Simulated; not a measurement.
# (BP)1(SiC)3 [001] superlattice, started as zinc blende: phonon inputs changed, part 2 of 2

Wanted: the effect of changed and faulty phonon settings on (BP)1(SiC)3 [001] superlattice, started as zinc blende.

DFT LDA, scalar-relativistic, plane waves, PAW.

So far. Step 2 (Modes at Γ): Before it was imposed, the acoustic sum rule was missed by 5.7e-5 eV/Å². Small misses are needed for a sound result but don't prove that mesh and cutoff are converged. The lowest optical mode is real, 208 cm⁻¹.

The structure was built from a prototype and need not be the compound's stable phase.

### Step 4. Test: Gaussian smearing 0.01 eV

The change under test: Gaussian smearing 0.01 eV. Smearing changes how the states near the Fermi level or the gap screen a displacement. Against the base run the input also has a 2×2×1 q mesh.

input.yaml

```yaml
crystal:
  lattice:
    - [2.1931105355, 2.1931105355, 0.0]
    - [-2.1794133607, 2.1794133607, 0.0]
    - [0.0, 0.0, 8.8552902596]
  atoms:
    - { symbol: B, position: [0.0, 0.0, -0.0332789719] }
    - { symbol: C, position: [0.0, 0.5, 0.3886935258] }
    - { symbol: C, position: [0.5, 0.0, 0.6306175022] }
    - { symbol: C, position: [0.0, 0.5, 0.8742054964] }
    - { symbol: P, position: [0.5, 0.0, 0.0991466528] }
    - { symbol: Si, position: [0.5, 0.5, 0.2712439564] }
    - { symbol: Si, position: [0.0, 0.0, 0.5139130075] }
    - { symbol: Si, position: [0.5, 0.5, 0.7554588307] }
kpoints:
  mp_grid: { grid: [12, 12, 4] }
hamiltonian:
  xc: lda
scf:
  occupations: { method: gaussian, width: 0.01 }
output:
  eigenvalues: true
phonons:
  method: dfpt
  qmesh: [2, 2, 1]
  temperatures: { t_max: 1000, t_step: 50 }
  qpath:
    path:
      - [[0.0, 0.0, 0.0], [0.0, 0.5, 0.0], [0.5, 0.5, 0.0], [0.5, 0.0, 0.0], [0.0, 0.0, 0.0], [0.0, 0.0, -0.5], [0.0, 0.5, -0.5], [0.5, 0.5, -0.5], [0.5, 0.0, -0.5], [0.0, 0.0, -0.5]]
      - [[0.0, 0.5, 0.0], [0.0, 0.5, -0.5]]
      - [[0.5, 0.0, 0.0], [0.5, 0.0, -0.5]]
      - [[0.5, 0.5, 0.0], [0.5, 0.5, -0.5]]
    npoints: 10
```

Command:

```
dft run input.yaml --threads 8 --pin off --max-ram 14336MiB --backend cpu --events-out ev --progress --plain --runs-dir out
```

Numbers of over 12 decimals in the logs are rounded to 6 here.

Log:

```text
[...]
Crystal: 8 atoms, lattice volume = 84.651 Å³
Basis set: ecut = 420 eV, 1661 PW (Γ), exchange–correlation on 48×48×120 points (8 copies of the dense FFT grid, shifted against one another)
Bands: 24, of which v1, the nominal top of the filled ones, is band 16 counted from 1 (15 counted from 0)
Symmetry: 4 space group operations
k-points: 147 of 576 (time reversal used)
[...]
SCF iter   1: F=—  HF=-3431.694405 eV  |F-HF|=—  |Δ(HF+E_count)|=         —  Δρ=7.89e-3  dr2=1.22e-1  ethr=1.77e-3  ⟨swp⟩=7.3  Hψ=21193  notcnv=0
[...]
SCF iter  10: F=-3431.665711 eV  HF=-3431.665711 eV  |F-HF|=2.73e-12  |Δ(HF+E_count)|=  1.27e-11  Δρ=6.85e-8  dr2=5.32e-12  ethr=1.00e-12  ⟨swp⟩=11.0  Hψ=20882  notcnv=0
SCF 1 converged in 10 iterations: F = -3431.665711 eV  dr2 = 5.32e-12
[...]
phonons: the bands overlap, so this run is a metal and interpolates without the dipole-dipole term. If the crystal is really an insulator or semiconductor, its LO-TO splitting is missing
NSCF: frozen V_eff on 147 k-points
[...]
DFPT response loops at q = (0, 0, 0) (fractional): preconditioner auto → Kerker (q_TF=auto, 2.320 Å⁻¹) (partly filled bands, converged f_vac=0.000); β = 1.00, the filter's whole step (`scf.mixing.beta` (0.50) is not read by the response loops under this deck's `scf.mixing.preconditioner`; to damp them name `kerker` or `kerker_dos`, under which they read `scf.mixing.beta`, and type it under 1.00, their step now; both keys bind the ground state too); Broyden in place of MSR1
[...]
SCF converged after 10 iterations
Free energy (F): -3431.665711 eV
[...]
Internal energy: -3431.665684 eV  (E = F + TS)
E sigma→0 (E₀):  -3431.665697 eV
Entropy (-TS):   -0.000027 eV (-0.003 meV/atom)
Fermi energy:    10.081264 eV
[...]
--- Band table (eV; the first three rows and the last of 147) ---
  k-point 0: bands = [... 12 lower, 7.7799, 9.6942, 9.9150, 10.0794, 10.6103, 12.0604, 12.9270, 12.9989, ... 4 higher]
  k-point 1: bands = [... 12 lower, 7.9949, 9.3972, 9.7739, 9.9286, 10.6843, 11.9277, 12.6881, 13.4993, ... 4 higher]
  k-point 2: bands = [... 12 lower, 8.2031, 8.9768, 9.6197, 9.7589, 10.7851, 11.7448, 12.7346, 13.5269, ... 4 higher]
  k-point 146: bands = [... 12 lower, 5.1180, 5.2879, 5.4558, 5.7909, 11.0906, 12.0673, 12.6169, 12.8286, ... 4 higher]
--- Phonons (Γ-DFPT): 16 representative perturbations + reference (Σ response iterations 48) ---
  ASR residual: 5.725e-5 → 0.000e0 eV/Å²; symmetrization residual: 6.487e-7 eV/Å²
[...]
--- Phonons (arbitrary-q DFPT): 4 irreducible q on the 2×2×1 mesh ---
  q = [0.0000, 0.0000, 0.0000] (star 1, of the zone-centre solve; hermiticity 4.19e-8, symmetrization 1.03e-15): -0.00 -0.00 0.00 207.47 221.00 255.94 278.49 332.68 371.10 381.19 409.09 537.79 628.13 671.62 684.71 717.76 724.04 739.26 796.74 803.88 816.75 850.47 857.58 892.34
  q = [0.0000, -0.5000, 0.0000] (star 1, 16 solved perturbations in 2952 linear systems a pass and spin channel, the states on 222 of 576 k-point pairs; hermiticity 5.06e-8, symmetrization 2.16e-15): 189.34 209.92 218.45 229.46 276.42 279.88 360.50 373.28 462.98 474.41 572.22 583.39 612.48 657.87 703.60 734.80 753.53 775.52 777.99 794.90 796.36 806.18 808.77 829.57
[...]
sum rule: each row above includes the acoustic sum rule's correction from the zone centre's row sums; it moved no ω² by more than (1.17 cm⁻¹)²
  mesh force constants: q→R imaginary residual 0.00e0; ASR residual 5.725e-5 → 0.000e0 eV/Å²; symmetrization residual 7.105e-15 eV/Å²
  interpolated dispersion: 124 rows × 24 modes
  density of states and harmonic sums: on the 20×20×7 q-mesh, interpolated from the force constants of a 2×2×1 supercell (no non-analytic term)
  largest difference from the sums on the solved wave vectors: F 9.55e-2 eV, S 1.60e-4 and C_V 6.45e-5 eV/K
  zero-point energy: 0.824920 eV/cell   skipped modes (ω ≤ 0): 3   left out of the sums: 4.46e-5 of the cell's modes: C_V's classical limit lies that fraction below 3 k_B per atom; for a crystal, a wire or a layer, F and S can be off by more, and a phonons.interpolated_qmesh denser along its periods is the remedy for the sampling
```

It took 3 min on 8 threads of Intel Xeon Platinum 8488C (Sapphire Rapids), shared host; peak memory 1.4 GiB; 22 min of CPU time.

This step gave:

* sum-rule residual before enforcement: 5.73e-5 eV/Å²
* highest optical mode at the zone centre (no LO-TO term): 892.3 cm⁻¹
* lowest optical zone-centre mode: 207.5 cm⁻¹
* lowest mode on the q mesh (acoustic modes at Γ apart): 173.9 cm⁻¹
* highest frequency at a solved wavevector (no LO-TO term at Γ): 895.9 cm⁻¹

Frequencies (cm⁻¹) solved at each irreducible wavevector; negative means imaginary. Frequencies by wavevector, by row:

| q in reciprocal lattice units | star | mode 1 | mode 2 | mode 3 | mode 4 | mode 22 | mode 23 | mode 24 |
| --- | --- | --- | --- | --- | --- | --- | --- | --- |
| 0 0 0 | 1 | 0 | 0 | 0 | 207.5 | 850.5 | 857.6 | 892.3 |
| 0 -0.5 0 | 1 | 189.3 | 209.9 | 218.4 | 229.5 | 806.2 | 808.8 | 829.6 |
| -0.5 0 0 | 1 | 173.9 | 238.3 | 239.3 | 251.5 | 848.3 | 865.6 | 895.9 |
| -0.5 -0.5 0 | 1 | 282.9 | 283.6 | 337.5 | 341.3 | 815.6 | 828.2 | 844.4 |

Patterns of degenerate modes are one choice out of their space. The modes at Γ (shares of kinetic energy by element, %):

| mode | frequency (cm⁻¹) | symmetry | B % | C % | P % | Si % |
| --- | --- | --- | --- | --- | --- | --- |
| 1 | 0.0 | acoustic | 7 | 22 | 19 | 52 |
| 2 | 0.0 | acoustic | 7 | 22 | 19 | 52 |
| 3 | 0.0 | acoustic | 7 | 22 | 19 | 52 |
| 4 | 207.5 | B1 | 1 | 10 | 34 | 55 |
| 5 | 221.0 | B2 | 14 | 12 | 41 | 33 |
| 6 | 255.9 | B2 | 1 | 18 | 15 | 66 |
| 7 | 278.5 | B1 | 11 | 26 | 2 | 61 |
| 8 | 332.7 | B2 | 0 | 19 | 4 | 77 |
| 9 | 371.1 | A1 | 0 | 13 | 31 | 56 |
| 10 | 381.2 | B1 | 40 | 28 | 0 | 32 |
| 11 | 409.1 | A1 | 13 | 28 | 7 | 53 |
| 12 | 537.8 | B1 | 1 | 3 | 44 | 51 |
| 13 | 628.1 | A1 | 0 | 3 | 29 | 68 |
| 14 | 671.6 | B1 | 37 | 60 | 0 | 3 |
| 15 | 684.7 | A1 | 40 | 26 | 13 | 21 |
| 16 | 717.8 | B1 | 3 | 73 | 1 | 23 |
| 17 | 724.0 | B2 | 48 | 22 | 16 | 14 |
| 18 | 739.3 | B1 | 0 | 77 | 0 | 23 |
| 19 | 796.7 | A1 | 14 | 66 | 0 | 20 |
| 20 | 803.9 | B2 | 2 | 78 | 1 | 19 |
| 21 | 816.8 | B2 | 3 | 74 | 0 | 23 |
| 22 | 850.5 | B2 | 25 | 55 | 4 | 16 |
| 23 | 857.6 | A1 | 6 | 76 | 1 | 18 |
| 24 | 892.3 | A1 | 21 | 66 | 0 | 14 |

With Gaussian smearing 0.01 eV the modes at Γ move by up to 4.5 cm⁻¹.

### Step 5. Results

```yaml
highest_optical_mode_at_the_zone_centre_no_lo_to_term_base: 892 cm⁻¹
lowest_optical_zone_centre_mode_base: 208 cm⁻¹
highest_optical_mode_at_the_zone_centre_no_lo_to_term_gaussian_smearing_0p01_ev: 892 cm⁻¹
lowest_optical_zone_centre_mode_gaussian_smearing_0p01_ev: 207 cm⁻¹
```

**Reading.** With finite displacements in a 5×5×3 supercell the run was refused at the start: a supercell that doesn't divide the k mesh. With Gaussian smearing 0.01 eV the modes at Γ move by up to 4.5 cm⁻¹. With no gap, or one that is small against the smearing, the frequencies hang on the k mesh and the smearing, most of all near Kohn anomalies. The starting cell was built on a prototype and not taken from a measurement, so the phase need not exist. These are harmonic frequencies at zero temperature: anharmonic shifts, linewidths and thermal expansion are left out.

[Logs are printed without paths, hosts, clocks, repeated set-up lines and the standing remarks that a program may print on its own settings, such as how far it seeks lower states.]

[Hosts, paths, dates, database ids (printed as entryN), source tags and the programs' standing remarks are cut or masked in the printed files.]
